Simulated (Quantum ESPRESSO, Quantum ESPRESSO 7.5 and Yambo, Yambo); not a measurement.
# Excitons of InSe (GaSe-type monolayer) on ever denser meshes

Wanted: excitons and ε₂ of InSe (GaSe-type monolayer), with cost.

Method: PBE and many-body steps on it, plane waves, in Quantum ESPRESSO 7.5 and Yambo 5.3.0.

## 1. Set-up

The cell holds 4 atoms: 2 In and 2 Se. Cell: a = 4.088 Å, b = 4.088 Å, c = 19.000 Å, α = 90.0°, β = 90.0°, γ = 120.0°. Vacuum lies along c.

Structure file:

```cif
data_structure
_symmetry_space_group_name_H-M 'P 1'
_symmetry_Int_Tables_number 1
_cell_length_a 4.0881
_cell_length_b 4.0881
_cell_length_c 19.0000
_cell_angle_alpha 90.000
_cell_angle_beta 90.000
_cell_angle_gamma 120.000
_cell_volume 275.00
loop_
_atom_site_label
_atom_site_type_symbol
_atom_site_fract_x
_atom_site_fract_y
_atom_site_fract_z
_atom_site_occupancy
In1 In 0.33333 0.66667 0.57435 1
In2 In 0.33333 0.66667 0.42565 1
Se3 Se 0.66667 0.33333 0.64136 1
Se4 Se 0.66667 0.33333 0.35864 1
```

The structure was relaxed with PBE. The runs that relaxed it are not among those shown.

## 2. Empty states on the mesh, 6×6×1 mesh, 123 bands

This step: Quantum ESPRESSO 7.5; DFT, PBE, plane waves, norm-conserving pseudopotentials.

The sums over transitions need many empty states on a uniform mesh; this step solves for them.

The input, pw.in:

```
&control
  calculation = 'nscf'
  prefix = 'x'
  outdir = 'o'
  pseudo_dir = 'pseudo'
/
&system
  ibrav = 0
  nat = 4
  ntyp = 2
  ecutwfc = 104.0
  nbnd = 123
  force_symmorphic = .true.
/
&electrons
  conv_thr = 1e-9
  electron_maxstep = 80
  diago_full_acc = .true.
  diago_thr_init = 5e-6
/
ATOMIC_SPECIES
  In 114.82 In.upf
  Se 78.971 Se.upf
CELL_PARAMETERS angstrom
  4.0881430588 -0.0000000002 0.0000000000
  -2.0440715292 3.5404357433 0.0000000000
  0.0000000000 0.0000000000 19.0000000000
ATOMIC_POSITIONS crystal
  In 0.3333333333 0.6666666667 0.5743530477
  In 0.3333333333 0.6666666667 0.4256469523
  Se 0.6666666667 0.3333333333 0.6413632745
  Se 0.6666666667 0.3333333333 0.3586367255
K_POINTS automatic
  6 6 1 0 0 0
```

Started as:

```
OMP_NUM_THREADS=1 mpirun -n 8 pw.x -nk 4 -in pw.in > pw.out
```

Output:

```text
Program PWSCF v.7.5 starts

     This program is part of the open-source Quantum ESPRESSO suite
     for quantum simulation of materials; please cite
         "P. Giannozzi et al., J. Phys.:Condens. Matter 21 395502 (2009);
         "P. Giannozzi et al., J. Phys.:Condens. Matter 29 465901 (2017);
         "P. Giannozzi et al., J. Chem. Phys. 152 154105 (2020);
     in publications or presentations arising from this work. More details at

     Atomic positions and unit cell read from directory:
     o/x.save/

     Message from routine setup:
[...]
14.5413  14.6129  14.8276  15.0727  15.1842  15.8015  15.8307  16.2763
     [... 4 further rows ...]
    24.0250  24.3545  24.7257  24.7568  24.8137  24.9434  25.2565  25.5577
    25.8579  26.0430  26.3640

          k =-0.0000-0.5774 0.0000 ( 33210 PWs)   bands (ev):

     [... further k-points ...]

     highest occupied, lowest unoccupied level (ev):     0.0990    1.4910

     XML data file, pseudopotentials, collected wavefunctions

=------------------------------------------------------------------------------=
   JOB DONE.
=------------------------------------------------------------------------------=
```

It took 49 s on 8 MPI ranks of Arm Neoverse V2, shared host; peak memory 2.1 GiB.

Numbers from this step:

* gap: 1.392 eV
* k of the valence top: 0, 0.1667, 0
* k of the conduction bottom: 0, 0, 0
* least direct gap: 1.457 eV
* k points computed: 7
* lowest point of the top converged band, above the valence top: 25.54 eV

On this mesh the gap is 1.392 eV.

The density comes from a self-consistent run that is not shown.

## 3. Conversion and set-up

This step: Yambo 5.3.0; conversion and set-up on PBE, plane waves, norm-conserving pseudopotentials.

The states are converted to the many-body program's format and the q mesh is built.

Started as:

```
(cd o/x.save; p2y > p2y.log; mv SAVE ../..); yambo > setup.log
```

Output:

```text
 Yambo, version 5.3.0

 [02] CORE Variables Setup
 =========================

  [02.01] Unit cells
  ==================

  Cell kind             :  HCP
  Atoms in the cell     :  In  Se
  number of In atoms    :  2
  number of Se atoms    :  2

  List of atomic masses
  Mass of In    :  114.8200
  Mass of Se    :  78.97100

  List of atomic coordinates    : [cc]
  In1       : -0.13431E-09   4.4603       20.622      order 1
  In2       : -0.13431E-09   4.4603       15.283      order 2
  Se1       :   3.86274   2.23015  23.02802  order 3
[...]
BZ  Q-points                                      :   36

 K/Q-points units:
 rlu = crystal or reduced units; cc = cartesian coordinates; iku = interal k-units

 Q [1]          [rlu]:  0.000000  0.000000  0.000000
 Q [2]          [rlu]: -0.10595E-16  0.16667       0.0000
 Q [3]          [rlu]: -0.21190E-16  0.33333       0.0000
 Q [4]          [rlu]:  0.31785E-16 -0.50000       0.0000
 Q [5]          [rlu]:  0.166667  0.166667  0.000000
 Q [6]          [rlu]:  0.166667  0.333333  0.000000
 Q [7]          [rlu]:  0.333333  0.333333  0.000000

  [03.01] X indexes
  =================

   [03.01.01] Sigma indexes
   ========================

 [06] Game Over & Game summary
```

## 4. Screening and self-energy, 6×6×1 mesh, 123 bands, screening to 88.4 eV

Now the one-shot GW correction: screening in the RPA, then the self-energy of the levels asked for.

This step: G0W0 on PBE, plane waves, norm-conserving pseudopotentials.

The input, gw1.in:

```
HF_and_locXC
gw0
dyson
ppa
em1d
rim_cut
rim_w
RandQpts= 3000000
RandGvec= 100 RL
CUTGeo= "slab z"
RandGvecW= 9 RL
EXXRLvcs= 104 Ry
VXCRLvcs= 416 Ry
Chimod= "HARTREE"
% BndsRnXp
 1 | 123 |
%
NGsBlkXp= 6.5 Ry
% LongDrXp
 1 | 1 | 0 |
%
% GbndRnge
 1 | 123 |
%
DysSolver= "n"
ExtendOut
PPAPntXp= 27.21138 eV
% QPkrange
 2 | 2 | 44 | 47 |
 1 | 1 | 44 | 47 |
%
```

Started as:

```
OMP_NUM_THREADS=2 mpirun -n 4 yambo -F gw1.in -J gw1 -C gw1 > gw1.log
```

Output:

```text
 Yambo, version 5.3.0

 [02] CORE Variables Setup
 =========================

  [... cell, symmetries and grids as in the set-up ...]

  [02.05] Energies & Occupations
  ==============================

  [X] === General ===
  [X] Electronic Temperature                        :  0.000000  0.000000 [eV K]
  [X] Bosonic    Temperature                        :  0.000000  0.000000 [eV K]
  [X] Finite Temperature mode                       : no
  [X] El. density                                   :  0.32727E+24 [cm-3]
[...]
Sx RL components                                 :   33345

  QP @ state[ 1 ] K range                          :  1  2
  QP @ state[ 1 ] b range                          :   44   47
  GF energies kind                                 : Perdew, Burke & Ernzerhof(X)+Perdew, Burke & Ernzerhof(C)
  GF WF`s kind                                     : Perdew, Burke & Ernzerhof(X)+Perdew, Burke & Ernzerhof(C)
  Xs energies kind                                 : Perdew, Burke & Ernzerhof(X)+Perdew, Burke & Ernzerhof(C)
  Xs WF`s kind                                     : Perdew, Burke & Ernzerhof(X)+Perdew, Burke & Ernzerhof(C)

 [14] Game Over & Game summary
```

Numbers from this step:

- G0W0 gap on the points computed: 2.729 eV
- starting gap on the mesh: 1.392 eV
- k of the valence top: 0, 0.1667, 0
- k of the conduction bottom: 0, 0, 0
- least direct G0W0 gap on the computed points: 2.816 eV

The gap on the mesh goes from 1.39 eV to 2.73 eV, a correction of +1.34 eV.

The gap opens by 1.337 eV; the next steps shift the empty bands rigidly by 1.359 eV, the correction at the start's least direct gap.

## 5. Empty states on the mesh, 6×6×1 mesh, 77 bands

This step: Quantum ESPRESSO 7.5; DFT, PBE, plane waves, norm-conserving pseudopotentials.

pw.in, as its differences from that of step 2:

```diff
@@ -11,3 +11,3 @@
   ecutwfc = 104.0
-  nbnd = 123
+  nbnd = 77
   force_symmorphic = .true.
```

Started as:

```
OMP_NUM_THREADS=1 mpirun -n 8 pw.x -nk 4 -in pw.in > pw.out
```

Output:

```text
[banner, memory and clock lines left out]
Program PWSCF v.7.5 starts

     Atomic positions and unit cell read from directory:
     o/x.save/

     Message from routine setup:
     using ibrav=0 with symmetry is DISCOURAGED, use correct ibrav instead

     bravais-lattice index     =            0
     lattice parameter (alat)  =       7.7255  a.u.
     unit-cell volume          =    1855.8078 (a.u.)^3
     number of atoms/cell      =            4
     number of atomic types    =            2
     number of electrons       =        90.00
[...]
k = 0.0000 0.3849 0.0000 ( 33214 PWs)   bands (ev):

  -206.9681-206.9681-146.4599-146.4599-146.4599-146.4599-146.4154-146.4154
  -114.6453-114.6441 -73.1301 -73.1300 -73.1286 -73.1285 -73.1046 -73.0845
[...]
8.8400   9.0767   9.4734   9.7302  10.7501  10.8713  10.8828  11.1991
    11.6633  12.3182  12.6030  12.7684  12.8458  13.2267  14.2419  14.4820
    14.5413  14.6129  14.8276  15.0727  15.1842

          k =-0.0000-0.5774 0.0000 ( 33210 PWs)   bands (ev):

     [... further k-points ...]

     highest occupied, lowest unoccupied level (ev):     0.0990    1.4910

     XML data file, pseudopotentials, collected wavefunctions
```

Run time: 19 s. Hardware: 8 MPI ranks; peak memory 1.6 GiB; 2.6 min of CPU time.

Numbers from this step:

* gap: 1.392 eV
* k of the valence top: 0, 0.1667, 0
* k of the conduction bottom: 0, 0, 0
* least direct gap: 1.457 eV
* k points computed: 7
* lowest point of the top converged band, above the valence top: 14.52 eV

On this mesh the gap is 1.392 eV.

## 6. Conversion and set-up

This step: Yambo 5.3.0; conversion and set-up on PBE, plane waves, norm-conserving pseudopotentials.

Started as:

```
(cd o/x.save; p2y > p2y.log; mv SAVE ../..); yambo > setup.log
```

Output:

```text
 Yambo, version 5.3.0

 [02] CORE Variables Setup
 =========================

  [02.01] Unit cells
  ==================

  Cell kind             :  HCP
  Atoms in the cell     :  In  Se
  number of In atoms    :  2
  number of Se atoms    :  2

  List of atomic masses
  Mass of In    :  114.8200
  Mass of Se    :  78.97100

  List of atomic coordinates    : [cc]
  In1       : -0.13431E-09   4.4603       20.622      order 1
  In2       : -0.13431E-09   4.4603       15.283      order 2
  Se1       :   3.86274   2.23015  23.02802  order 3
[...]
BZ  Q-points                                      :   36

 K/Q-points units:
 rlu = crystal or reduced units; cc = cartesian coordinates; iku = interal k-units

 Q [1]          [rlu]:  0.000000  0.000000  0.000000
 Q [2]          [rlu]: -0.10595E-16  0.16667       0.0000
 Q [3]          [rlu]: -0.21190E-16  0.33333       0.0000
 Q [4]          [rlu]:  0.31785E-16 -0.50000       0.0000
 Q [5]          [rlu]:  0.166667  0.166667  0.000000
 Q [6]          [rlu]:  0.166667  0.333333  0.000000
 Q [7]          [rlu]:  0.333333  0.333333  0.000000

  [03.01] X indexes
  =================

   [03.01.01] Sigma indexes
   ========================

 [06] Game Over & Game summary
```

[end of part 1 of 5]

[Paths, hosts, dates, memory and timing lines, banners, echoed tables and standing remarks are left out of the program output.]

[Logs are printed without paths, hosts, clocks, repeated set-up lines and the standing remarks that a program may print on its own settings, such as how far it seeks lower states.]

[Runs of the session that timed out or met a known fault of the program may be left out.]

[Hosts, paths, dates, database ids (printed as entryN), source tags and the programs' standing remarks are cut or masked in the printed files.]
